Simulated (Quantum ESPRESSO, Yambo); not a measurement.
# SbSI (2H monolayer (Janus)): G0W0 with Yambo, start to end, part 3 of 3

Wanted: ground state, empty states, screening and self-energy for SbSI (2H monolayer (Janus)).

Quantum ESPRESSO 7.5 and Yambo 5.3.0; PBE and many-body steps on it, plane waves. Known limits of the many-body steps: not at the basis limit; no spin-orbit coupling.

So far. Step 3 (Bands along the symmetry lines): The gap is 1.163 eV, −0.037 eV from the run before at this level. Step 4 (Empty states on the mesh, 6×6×1 mesh, 144 bands): On this mesh the gap is 1.163 eV.

**6. Screening and self-energy, 6×6×1 mesh, 144 bands, screening to 108.8 eV**

G0W0 replaces the xc potential by the self-energy, built once from these orbitals. Only a window of levels is corrected, while the sums run over the empty bands that the input names.

This step: G0W0 on PBE, plane waves, norm-conserving pseudopotentials.

gw1.in reads:

```
HF_and_locXC
gw0
dyson
ppa
em1d
rim_cut
rim_w
RandQpts= 3000000
RandGvec= 100 RL
CUTGeo= "slab z"
RandGvecW= 9 RL
EXXRLvcs= 88 Ry
VXCRLvcs= 352 Ry
Chimod= "HARTREE"
% BndsRnXp
 1 | 144 |
%
NGsBlkXp= 8 Ry
% LongDrXp
 1 | 1 | 0 |
%
% GbndRnge
 1 | 144 |
%
DysSolver= "n"
ExtendOut
PPAPntXp= 27.21138 eV
% QPkrange
 1 | 1 | 26 | 29 |
 4 | 4 | 26 | 29 |
%
```

Run with:

```console
> OMP_NUM_THREADS=1 mpirun -n 4 yambo -F gw1.in -J gw1 -C gw1 > gw1.log
```

Output:

```text
 Yambo, version 5.3.0

 [02] CORE Variables Setup
 =========================

  [... cell, symmetries and grids as in the set-up ...]

  [02.05] Energies & Occupations
  ==============================

  [X] === General ===
  [X] Electronic Temperature                        :  0.000000  0.000000 [eV K]
  [X] Bosonic    Temperature                        :  0.000000  0.000000 [eV K]
  [X] Finite Temperature mode                       : no
  [X] El. density                                   :  0.24839E+24 [cm-3]
  [X] Fermi Level                                   : -0.141599 [eV]

  [X] === Gaps and Widths ===
  [X] Conduction Band Min                           :  1.163032 [eV]
  [X] Valence Band Max                              :  0.000000 [eV]
  [X] Filled Bands                                  :  27
  [X] Empty Bands                                   :   28  144
  [X] Direct Gap                                    :  1.960087 [eV]
  [X] Direct Gap localized at k                     :   4
  [X] Indirect Gap                                  :  1.163032 [eV]
  [X] Indirect Gap between kpts                     :   1   4
  [X] Last valence band width                       :  0.797055 [eV]
  [X] 1st conduction band width                     :  0.965179 [eV]

 [03] Transferred momenta grid and indexing
 ==========================================

 IBZ Q-points                                      :   7
 BZ  Q-points                                      :   36

 K/Q-points units:
 rlu = crystal or reduced units; cc = cartesian coordinates; iku = interal k-units

 Q [1]          [rlu]:  0.000000  0.000000  0.000000
 Q [2]          [rlu]: -0.72336E-17  0.16667       0.0000
 Q [3]          [rlu]: -0.14467E-16  0.33333       0.0000
 Q [4]          [rlu]:  0.21701E-16 -0.50000       0.0000
 Q [5]          [rlu]:  0.166667  0.166667  0.000000
 Q [6]          [rlu]:  0.166667  0.333333  0.000000
 Q [7]          [rlu]:  0.333333  0.333333  0.000000

 [04] Coloumb potential Random Integration (RIM)
 ===============================================

 Performing RIM of v_slab

  [04.01] RIM initialization
  ==========================

  * Diagonal components only detected *

  8 x (sBL volume)        :  0.037573 [a.u.]
  sBZ random points       :  3000000
  Points outside the sBZ  :  24001124
  RL volume               :  0.169077 [a.u.]
  Integrated volume       :  0.169069 [a.u.]

  [04.02] RIM integrals
  =====================

  Gamma point sphere radius             :  0.037932 [a.u.]
  Points outside the sphere             :  2398760
  [Int_sBZ(q=0) 1/q^2]*(Vol_sBZ)^(-1/3) =:  7.514377
                                 should be <:  7.795600

  Summary of Coulomb integrals for non-metallic bands |Q|[au] RIM/Bare

  Q [1] 0.100000E-4 0.963925 * Q [2] 0.161546 1.008934
  Q [5] 0.279805 1.027605 * Q [3] 0.323091 1.025225
  Q [6] 0.427409 1.017975 * Q [4] 0.484637 1.015006
  Q [7] 0.559610 1.011274
  Non-periodic chartesian directions : none
  Optical renormalization            :  30.23562 [au]
  Polarizability dimension           : length

 [05] Coloumb potential CutOffslab
 =================================

 Cut directionsZ
 Slab Cutoff:Z
 Symmetry test passed : yes

 [06] Dipoles
 ============

  [06.01] Setup: observables and procedures
  =========================================

  [WARNING] [x,Vnl] slows the Dipoles computation. To neglect it rename the ns.kb_pp file

 [07] Dynamic Dielectric Matrix (PPA)
 ====================================

 [WR./gw1//ndb.pp]---------------------------------------------------------------
  Brillouin Zone Q/K grids (IBZ/BZ)                :    7   36    7   36
  RL vectors                                       :  24065 [WF]
  Coulomb cutoff potential                         : slab z
  Electronic Temperature                           :  0.000000 [K]
  Bosonic    Temperature                           :  0.000000 [K]
  PPA    diel. fun.  energies                      : Perdew, Burke & Ernzerhof(X)+Perdew, Burke & Ernzerhof(C)
  wavefunctions                                    : Perdew, Burke & Ernzerhof(X)+Perdew, Burke & Ernzerhof(C)
  Global Gauge                                     : length
  X matrix size                                    :   561
  X band range                                     :    1  144
  X e/h energy range                               : -1.000000 -1.000000 [eV]
  X Time ordering                                  : R
  X Hxc Kernel                                     : HARTREE
  X Drude frequency                                :  0.000000  0.000000
  X poles                                          :  100.0000 [o/o]
  RL vectors in the sum                            :  24065
  [r,Vnl] included                                 : yes
  Field direction                                  :  0.707107E-5  0.707107E-5   0.00000
  BZ energy Double Grid                            : no
  BZ energy DbGd points                            : 0
  BZ Q point size factor                           : -1.000000
  X Optical Averaged directions                    : none

 [08] Local Exchange-Correlation + Non-Local Fock
 ================================================

 [VXC] Plane waves :  163741
 [EXS] Plane waves :  20515

 QP @ state[ 1 ] K range:  1  1
 QP @ state[ 1 ] b range:  26  29
 QP @ state[ 2 ] K range:   4   4
 QP @ state[ 2 ] b range:  26  29

 [xc] Functional : Perdew, Burke & Ernzerhof(X)+Perdew, Burke & Ernzerhof(C)
 [xc] LIBXC used to calculate xc functional
  PP Number of Atomic Species                      :  3
  NLCC RL compoments                               :  163741
  PP Number of Atomic Species                      :  3
  NLCC RL compoments                               :  163741

 [xc] E_xc :  -43.15162 [Ha]
      E_xc :  -86.30324 [Ry]

  Local XC kind (lXC) : Perdew, Burke & Ernzerhof(X)+Perdew, Burke & Ernzerhof(C)
  Non-Local XC kind (nlXC) : Hartree-Fock

  Corrections @ K [1] :  [eV]
 <26|nlXC|26> = -16.28778 -0.31226E-18 <26|lXC|26> = -13.99634 -0.94408E-16
 <27|nlXC|27> = -16.28778  0.60485E-17 <27|lXC|27> = -13.99634  0.000000
 <28|nlXC|28> = -8.487977  0.29708E-18 <28|lXC|28> = -11.90408  0.94408E-16
 <29|nlXC|29> = -8.619698 -0.15935E-17 <29|lXC|29> = -12.34550  0.28323E-15

  Corrections @ K [4] :  [eV]
 <26|nlXC|26> = -15.73706 -0.11877E-17 <26|lXC|26> = -13.04371  0.000000
 <27|nlXC|27> = -15.97452  0.11466E-16 <27|lXC|27> = -13.33631 -0.37763E-15
 <28|nlXC|28> = -7.700805 -0.14935E-17 <28|lXC|28> = -10.95357 -0.70806E-16
 <29|nlXC|29> = -7.850266  0.73856E-18 <29|lXC|29> = -11.70873  0.18882E-15

 [09] Dyson equation: Newton solver
 ==================================

  [09.01] RIM-W interpolation
  ===========================

  [WARNING] RIM-W works only for 2D semiconductors with slab cutoff
  Found compatible q grid: 2D
  q_min[ 1 ]:  0.16667      0.22159E-11   0.0000     [rlu]
   0.166667  0.083333  0.000000 [iku]
  q_min[ 2 ]:  0.72336E-17  0.16667       0.0000     [rlu]
   0.48586E-11  0.16667       0.0000     [iku]
  G-vectors :   9
  G-vectors loaded:   63
  Number of interpolated frequencies:  2

  Evaluating coefficients q = 0
  Evaluating coefficients q = 0

  [09.02] RIM-W integrals
  =======================

  8 x (sBL volume)        :  0.037573 [a.u.]
  sBZ random points       :  3000000
  Points outside the sBZ  :  24001124
  RL volume               :  0.169077 [a.u.]
  Integrated volume       :  0.169069 [a.u.]

  [09.03] RIM integrals
  =====================

  Comparison between head Wc = W - v averages: < Wc > [au] RIM-W/RIM

   < -Wc [Q = 1] > 0.318040E-1 0.386195E-4 * < -Wc [Q = 2] > 0.005380 0.005221
   < -Wc [Q = 3] > 0.001033 0.001016 * < -Wc [Q = 4] > 0.356105E-3 0.352592E-3
   < -Wc [Q = 5] > 0.001485 0.001456 * < -Wc [Q = 6] > 0.502140E-3 0.497128E-3
   < -Wc [Q = 7] > 0.241712E-3 0.240267E-3

  Comparison between head Wc = W - v averages: < Wc > [au] RIM-W/RIM

   < -Wc [G = 1,G`=0] > 0.318040E-1 0.386195E-4 * < -Wc [G = 2,G`=0] >-0.001783 0.000000
   < -Wc [G = 3,G`=0] >-0.001783 0.000000 * < -Wc [G = 4,G`=0] >-0.399429E-4  0.00000
   < -Wc [G = 5,G`=0] >-0.399443E-4  0.00000 * < -Wc [G = 6,G`=0] > 0.153633E-3  0.00000
   < -Wc [G = 7,G`=0] > 0.153636E-3  0.00000 * < -Wc [G = 8,G`=0] >-0.152671E-4  0.00000
   < -Wc [G = 9,G`=0] >-0.152670E-4  0.00000

 [10] G0W0 (W PPA)
 =================

 [  GW  ] Bands range     :    1  144
 [GW/PPA] G damping       :  0.100000 [eV]

 QP @ state[ 1 ] K range:  1  1
 QP @ state[ 1 ] b range:  26  29
 QP @ state[ 2 ] K range:   4   4
 QP @ state[ 2 ] b range:  26  29

  Sc/G bands                                       :    1  144
  Sc/G damping                                     :  0.100000 ev
  Sc bands terminator                              : no
  Sx RL components                                 :  20515

  QP @ state[ 1 ] K range                          :  1  1
  QP @ state[ 1 ] b range                          :  26  29
  QP @ state[ 2 ] K range                          :   4   4
  QP @ state[ 2 ] b range                          :  26  29
  GF energies kind                                 : Perdew, Burke & Ernzerhof(X)+Perdew, Burke & Ernzerhof(C)
  GF WF`s kind                                     : Perdew, Burke & Ernzerhof(X)+Perdew, Burke & Ernzerhof(C)
  Xs energies kind                                 : Perdew, Burke & Ernzerhof(X)+Perdew, Burke & Ernzerhof(C)
  Xs WF`s kind                                     : Perdew, Burke & Ernzerhof(X)+Perdew, Burke & Ernzerhof(C)

 [14] Game Over & Game summary
```

Hardware: 4 MPI ranks of Arm Neoverse V2, shared host.

This step gave:

| Item | Value |
| --- | --- |
| G0W0 gap on the points computed | 2.062 eV |
| starting gap on the mesh | 1.163 eV |
| k of the valence top | 0, 0, 0 |
| k of the conduction bottom | 0, -0.5, 0 |
| least direct G0W0 gap on the computed points | 2.957 eV |
| Z at the valence top | 0.7520 |
| Z at the conduction bottom | 0.7622 |

The gap on the mesh goes from 1.16 eV to 2.06 eV, a correction of +0.90 eV. The start differs from the 1.20 eV found before because the two sample other k points.

Limits: finite bands, cutoff and mesh; no spin-orbit coupling. v1 is the top filled band, c1 the lowest empty one. The levels before and after the correction (eV, zero at the valence-band top of each column):

|  | conduction bottom | valence top |
| --- | --- | --- |
| Kohn-Sham | 1.16 | 0.00 |
| G0W0 | 2.06 | 0.00 |

|  | level | energy (eV) |
| --- | --- | --- |
| Kohn-Sham | Γ v2-v1 | 0.000 |
| Kohn-Sham | Γ c1 | 1.981 |
| Kohn-Sham | Γ c2 | 2.184 |
| Kohn-Sham | (0 -0.5 0) v2 | -1.005 |
| Kohn-Sham | (0 -0.5 0) v1 | -0.797 |
| Kohn-Sham | (0 -0.5 0) c1 | 1.163 |
| Kohn-Sham | (0 -0.5 0) c2 | 2.923 |
| G0W0 | Γ v2-v1 | 0.000 |
| G0W0 | Γ c1 | 3.021 |
| G0W0 | Γ c2 | 3.285 |
| G0W0 | (0 -0.5 0) v2 | -1.126 |
| G0W0 | (0 -0.5 0) v1 | -0.895 |
| G0W0 | (0 -0.5 0) c1 | 2.062 |
| G0W0 | (0 -0.5 0) c2 | 4.001 |

**7. Where the time went**

Times are wall times on the hardware named with each run, good to a factor of about two.

| step | time | memory (GiB) |
| --- | --- | --- |
| ground state | 32 s | 0.9 |
| bands along the symmetry lines | 18 s | 0.7 |
| empty states on the mesh | 68 s | 1.4 |

**8. What came out**

```json
{"PBE gap": "1.16 eV, indirect", "G0W0 gap on the mesh": "2.06 eV", "GW settings": "6×6×1 mesh, 144 bands, screening to 108.8 eV, Godby-Needs plasmon pole", "known limits": "not at the basis limit; no spin-orbit coupling"}
```

What this shows: G0W0 moves the gap on the mesh from 1.16 eV to 2.06 eV (+0.90 eV), with Z of 0.75 and 0.76 at the edges. Only 2 of the mesh's irreducible points were corrected, so a valley elsewhere could overtake. The dearest step here is «screening and self-energy». Bands and cutoff are finite, so the gap is not at the basis limit. The miss can reach some tenths of an eV and take either sign; the mesh is an error of its own. In the G0W0 run levels were corrected at 2 k points alone, so a gap called «on the mesh» is the least over those, and an edge elsewhere would be missed. The many-body steps are scalar-relativistic: spin-orbit coupling is not in them.

[Paths, hosts, dates, memory and timing lines, banners, echoed tables and standing remarks are left out of the program output.]

[Logs are printed without paths, hosts, clocks, repeated set-up lines and the standing remarks that a program may print on its own settings, such as how far it seeks lower states.]

[Runs of the session that timed out or met a known fault of the program may be left out.]

[Hosts, paths, dates, database ids (printed as entryN), source tags and the programs' standing remarks are cut or masked in the printed files.]
